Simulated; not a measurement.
# Pd/AlN/Re: the effect of an inserted layer, part 3 of 7

The clean Pd/AlN/Re junction against two with a changed interface. The lower electrode is Pd fcc(111), the upper one Re hcp(0001); the barrier is AlN rock salt(111) (N and N faces). In the first transport cell, after relaxation, the nearest pair of electrode and barrier is Pd–N at 1.93 Å, along the normal, at the lower face and Re–N at 1.86 Å, along the normal, at the upper one. Added layers are forced onto the same net, whatever their own spacing. All share a net of side 2.786 Å, which strains the lower electrode by +0.0 %, the upper one by +0.6 % and the barrier by -3.2 %, against typed lattice constants near PBE's. The first steps treat the bulk electrodes alone.

PBE DFT, plane waves, PAW files (the session's first sound run).

So far. Step 4 (Relaxation, 17 atoms): The largest force component on a free atom ends at 0.029 eV/Å. The work functions of the outer faces are 5.24 and 4.90 eV.

## Step 5: T(E) of the junction, inserted clean, atomic planes in the barrier 9

This step: PBE DFT, plane waves, PAW files; ballistic transmission by layer matching between semi-infinite leads.

System of this step: Pd/AlN/Re. The cell holds 28 atoms: 8 Pd, 5 N, 4 Al and 11 Re. Its edges and angles: a = 2.786 Å, b = 2.786 Å, c = 65.562 Å, α = 90.0°, β = 90.0°, γ = 120.0°. Regions: left electrode, 8 atoms (8 Pd); barrier, 9 atoms (5 N and 4 Al); right electrode, 11 atoms (11 Re). Vacuum lies along c.

The relaxed core is set between ideal electrode layers (this cell holds 9 atomic planes between the electrodes; where that differs from the relaxed slab, whole periods were copied in or cut out without a new relaxation), which the solver continues as semi-infinite leads. A wide energy window on a coarse mesh (18×18) shows where the Fermi level lies against the barrier's bands; the projected density of states shows how far the metals' states reach in.

input.yaml

```yaml
crystal:
  lattice:
    - [2.786, 0.0, 0.0]
    - [-1.393, 2.4127467749, 0.0]
    - [0.0, 0.0, 65.5618676453]
  atoms:
    - { symbol: Pd, position: [0.66666667, 0.33333333, 0.1067693806] }
    - { symbol: Pd, position: [0.0, 0.0, 0.1415605411] }
    - { symbol: Pd, position: [0.33333333, 0.66666667, 0.1763517016] }
    - { symbol: Pd, position: [0.66666667, 0.33333333, 0.2111428621] }
    - { symbol: Pd, position: [0.0, 0.0, 0.2459340226] }
    - { symbol: Pd, position: [0.33333333, 0.66666667, 0.2807251831] }
    - { symbol: Pd, position: [0.66666667, 0.33333333, 0.3155163436] }
    - { symbol: Pd, position: [0.0, 0.0, 0.3503956463] }
    - { symbol: "N", position: [0.0, 0.0, 0.3798420202] }
    - { symbol: Al, position: [0.33333333, 0.66666667, 0.3960554312] }
    - { symbol: "N", position: [0.66666667, 0.33333333, 0.4148973883] }
    - { symbol: Al, position: [0.0, 0.0, 0.4325944995] }
    - { symbol: "N", position: [0.33333333, 0.66666667, 0.4509057763] }
    - { symbol: Al, position: [0.66666667, 0.33333333, 0.4686791587] }
    - { symbol: "N", position: [0.0, 0.0, 0.4868787019] }
    - { symbol: Al, position: [0.33333333, 0.66666667, 0.5049094352] }
    - { symbol: "N", position: [0.66666667, 0.33333333, 0.5222221997] }
    - { symbol: Re, position: [0.66666667, 0.33333333, 0.5505342529] }
    - { symbol: Re, position: [0.0, 0.0, 0.5864213637] }
    - { symbol: Re, position: [0.66666667, 0.33333333, 0.620511281] }
    - { symbol: Re, position: [0.0, 0.0, 0.6546011983] }
    - { symbol: Re, position: [0.66666667, 0.33333333, 0.6886911156] }
    - { symbol: Re, position: [0.0, 0.0, 0.7227810329] }
    - { symbol: Re, position: [0.66666667, 0.33333333, 0.7568709502] }
    - { symbol: Re, position: [0.0, 0.0, 0.7909608675] }
    - { symbol: Re, position: [0.66666667, 0.33333333, 0.8250507848] }
    - { symbol: Re, position: [0.0, 0.0, 0.8591407021] }
    - { symbol: Re, position: [0.66666667, 0.33333333, 0.8932306194] }
kpoints:
  mp_grid: { grid: [12, 12, 1] }
scf:
  occupations: { method: fermi_dirac, width: 0.1 }
  max_iter: 150
hamiltonian:
  xc: pbe
output:
  transmission:
    kmesh: [18, 18]
    e_range: [-2, 3]
    de: 0.1
    leads: [[3, 4], [22, 24]]
  dos: { projected: true, e_range: [-6, 5], de: 0.05 }
  write_potential: true
  write_density: true
  volumetric_format: npy
```

The run is started by

```
$ dft run input.yaml --threads 4 --pin off --max-ram 10240MiB --backend cpu --events-out ev --progress --plain --runs-dir out
```

Numbers of over 12 decimals in the logs are rounded to 6 here.

Log:

```text
[...]
Crystal: 28 atoms, lattice volume = 440.701 Å³
Basis set: ecut = 420 eV, 8715 PW (Γ)
Bands: 208, of which v1, the nominal top of the filled ones, is band 173 counted from 1 (172 counted from 0)
Symmetry: 6 space group operations
[...]
k-points: 19 of 144 (time reversal used)
[...]
SCF iter   1: F=—  HF=-179408.130510 eV  |F-HF|=—  |Δ(HF+E_count)|=         —  Δρ=3.97e-2  dr2=8.62e2  ethr=1.77e-3  ⟨swp⟩=7.3  Hψ=16469  notcnv=0  defer=76
[...]
SCF iter  13: F=-179406.936471 eV  HF=-179406.936471 eV  |F-HF|=1.84e-8  |Δ(HF+E_count)|=   2.27e-9  Δρ=1.41e-6  dr2=2.06e-8  ethr=2.89e-11  ⟨swp⟩=2.0  Hψ=7264  notcnv=0
SCF 1 converged in 13 iterations: F = -179406.936471 eV  dr2 = 2.06e-8
[...]
transmission: 226 of 2257 steps passed
transmission: 452 of 2257 steps passed
[...]
transmission: 2257 of 2257 steps passed
WARN: The output density's exchange-correlation potential varies sharply where the density is thin. Do not read a vacuum level from v_tot or v_xc, or from such a field of the output density. On a cell that repeats whose density bears no net charge and no dipole along the vacuum's axis use v_es (v_loc + v_h of the components); under efield.dipole_correction with no amplitude use v_es + v_field, which holds any externa [...]
SCF converged after 13 iterations
Free energy (F): -179406.936471 eV
[...]
Internal energy: -179406.072441 eV  (E = F + TS)
E sigma→0 (E₀):  -179406.504456 eV
Entropy (-TS):   -0.864030 eV (-30.858 meV/atom)
Fermi energy:    14.982099 eV
[...]
--- Band table (eV; the first three rows and the last of 19) ---
  k-point 0: bands = [... 169 lower, 14.2361, 14.2361, 14.3288, 14.3288, 14.4070, 14.4070, 14.4852, 14.6615, ... 31 higher]
  k-point 1: bands = [... 169 lower, 14.1676, 14.2123, 14.2267, 14.3025, 14.3573, 14.4107, 14.4725, 14.4875, ... 31 higher]
  k-point 2: bands = [... 169 lower, 14.2670, 14.3107, 14.3621, 14.4307, 14.4321, 14.4355, 14.5469, 14.6049, ... 31 higher]
  k-point 18: bands = [... 169 lower, 14.8445, 14.8587, 14.9097, 14.9587, 15.0478, 15.4379, 15.7408, 16.0316, ... 31 higher]
--- Transmission ---
  basis      : 61 plane waves across, 61 finite elements along
  points     : 37, standing for a mesh of 18 x 18
  energies   : 51 from -2.000000 to 3.000000 eV about the Fermi level, 0.100000 eV apart; the leads are filled to 0.000000 eV, and channels, transmission and decay are at 0.000000 eV
  crystal 0  : Pd1, at the sites [3, 4], period 2.2810 Å, over 18.25 Å; its Hamiltonian steps by up to 10.3 meV
    offset         : up to 0.0000 Å between an atom of the period and one for which it stands
    channels       : 1.336420e0 a spin
    conductance    : none, the energies end too early or step too widely for 300 K: set another output.transmission.e_range or a lower de, or, where they end at an eighth of basis.ecutwfc, a higher one
    slowest decay  : 0.1854 /Å at (0.3333, 0.3333)
  crystal 1  : Re2, at the sites [22, 24], period 4.4700 Å, over 22.35 Å; its Hamiltonian steps by up to 25.3 meV: too much for a lead, lay more layers or, if its atoms are ordered, name the step of that order
[...]
channels       : 1.296296e0 a spin
[...]
slowest decay  : 0.0369 /Å at (0.0556, 0.0000)
  junction   : crystal 0 to crystal 1, 15.68 to 44.73 Å
    transmission   : 4.426772e-3 a spin
[...]
```

It took 3.2 min on 4 threads of Arm Neoverse V1, shared host; peak memory 3.2 GiB; 11 min of CPU time.

Reading the cycles: dr2 is the Hartree energy of the density residual (eV), the measure of convergence; HF is the Harris–Foulkes estimate of the energy, which meets the free energy F at convergence.

This step gave:

```yaml
free_energy: -179406.9365 eV
fermi_energy: 14.98 eV
level_to_which_the_leads_are_filled: 0 eV from the Fermi level
transmission_at_the_fermi_level_a_spin_zone_mean: 0.004427
channels_of_the_lower_lead: 1.336
channels_of_the_upper_lead: 1.296
potential_step_in_the_lower_lead: 10.3 meV
potential_step_in_the_upper_lead: 25.3 meV
```

One spin. Table of transmission, zone mean by energy, zero at the Fermi level:

```
energy (eV)  transmission, zone mean
      -2.00                    0.195
      -1.80                    0.192
      -1.60                    0.214
      -1.50                    0.196
      -1.30                    0.160
      -1.10                    0.116
      -1.00                   0.0890
      -0.80                   0.0553
      -0.70                   0.0919
      -0.60                   0.0463
      -0.50                   0.0637
      -0.30                   0.0162
      -0.10                  0.00923
       0.00                  0.00443
       0.10                  0.00229
       0.40                   2.6e-4
       0.60                   1.4e-4
       0.90                   1.4e-4
       1.10                   9.9e-5
       1.30                   6.6e-5
       1.60                   1.5e-4
       1.80                   2.2e-4
       2.00                   8.3e-5
       2.30                   3.1e-5
       2.50                   2.8e-5
       2.80                   6.8e-5
       3.00                   8.0e-5
```

One spin. Table of open channels, zone mean by energy, zero at the Fermi level:

```
energy (eV)  lower lead  upper lead
      -2.00        1.85        1.39
      -1.80        1.81        1.39
      -1.50        1.98        1.32
      -1.30        1.83        1.41
      -1.00        1.76        1.55
      -0.80        1.87        1.64
      -0.60        1.78        1.47
      -0.30        1.96        1.44
      -0.10        1.80        1.30
       0.00        1.34        1.30
       0.10       0.910        1.30
       0.40       0.522        1.28
       0.60       0.540        1.27
       0.90       0.577        1.30
       1.10       0.620        1.19
       1.30       0.676        1.10
       1.60       0.713        1.13
       1.80       0.694        1.15
       2.00       0.731        1.13
       2.30       0.806        1.21
       2.50       0.806        1.41
       2.80       0.787        1.73
       3.00       0.787        1.73
```

Transmission over k1 and k2. At 0.0000 eV from the Fermi level.

Ten even steps from '0' (0.00 × 1e-2) to '9' (2.31 × 1e-2):
```
000011100000000000
009279972900000000
202045354020200000
017400220047100000
019500000005910000
219320000002391200
007520004000257000
002400040040004200
009000000400000090
000240004004000420
000075200040002570
200219320000002391
000001950000000591
000000174002200471
200000202045354020
000000000927997290
000000000000111000
000200200000200200
```
Columns: k1 (b1) from -0.5 to 0.444; rows upwards: k2 (b2) from -0.5 to 0.444.

Open channels of the lower lead over k1 and k2. At 0.0000 eV from the Fermi level.

Ten even steps from '_' (0.00) to '@' (3.00):
```
--**----**@@**----**------**--**----
----****--------****------**----**--
----******------******----**--__--**
****--****--------****--****--------
**@@------**------**------@@********
--**------------------------**------
------------------------------------
----****--------------------****----
************--------------**********
------****--------------------****--
------------------------------------
--------**------------------------**
**********@@------**------**------@@
**--------****--****--------****--**
--**--__--**----******------******--
----**----**------****--------****--
------**--**------**----**@@**----**
**------****------**------****------
```
Columns: k1 (b1) from -0.5 to 0.444; rows upwards: k2 (b2) from -0.5 to 0.444.

Open channels of the upper lead over k1 and k2. At 0.0000 eV from the Fermi level.

Ten even steps from '_' (0.00) to '@' (3.00):
```
@@@@@@----------@@@@@@@@----------@@
--@@@@------------@@@@--------------
------------------------------------
------------------------------------
------------@@--@@------------------
----------@@--____--@@--------------
------------__------__------------@@
@@@@------@@__--____--__@@------@@@@
@@@@@@----------__--__----------@@@@
@@@@@@------@@__--____--__@@------@@
--@@------------__------__----------
----------------@@--____--@@--------
--------------------@@--@@----------
------------------------------------
------------------------------------
----------------@@@@------------@@@@
@@@@----------@@@@@@@@----------@@@@
@@@@------------@@@@@@------------@@
```
Columns: k1 (b1) from -0.5 to 0.444; rows upwards: k2 (b2) from -0.5 to 0.444.

Projected DOS an atom over height of the atomic layer and energy from the Fermi level. Layers: Pd Pd Pd Pd Pd Pd Pd Pd N Al N Al N Al N Al N Re Re Re Re Re Re Re Re Re Re Re; projections on atoms miss part of the total, and the computed bands can run out at the top of the range; a column is the mean of 2 neighbouring layers, the last of those left over.

Ten even steps from '_' (0.00 states/eV) to '@' (2.60 states/eV), each cell a mean:
```
__________________..........
________________..::::::::..
________________..==++++++--
________________::==========
________________..----------
________________..::::::::--
________________..::::::::--
________________..::::::::--
______....______..::::::::--
::::::::..______::::::::::::
@@%%@@++..______::--------==
%%******::..____::++++++++==
######**........::++====++**
##******........::++++++==++
@@@@@@**..::::::------======
##%%%%%%..::::::----::::::::
******##......::--==========
**++****........::--==--==--
**%%%%##........::--::--::::
..====**..______------------
______::..__....------==----
________..______::--------::
```
Columns: height of the atomic layer (Å) from 8.14 to 57.4 (not evenly spaced); rows upwards: energy from the Fermi level (eV) from -6 to 5.

At the Fermi level the transmission is 0.0044, as a zone mean for one spin on this coarse mesh. At the Fermi level the layers of this cell's barrier hold from 0.0063 to 0.94 states an eV and atom. In the worse lead the potential repeats within 25.3 meV, which the program flags as too much for a lead, so G carries that doubt.

[end of part 3 of 7]

[Logs are printed without paths, hosts, clocks, repeated set-up lines and the standing remarks that a program may print on its own settings, such as how far it seeks lower states.]

[Hosts, paths, dates, database ids (printed as entryN), source tags and the programs' standing remarks are cut or masked in the printed files.]
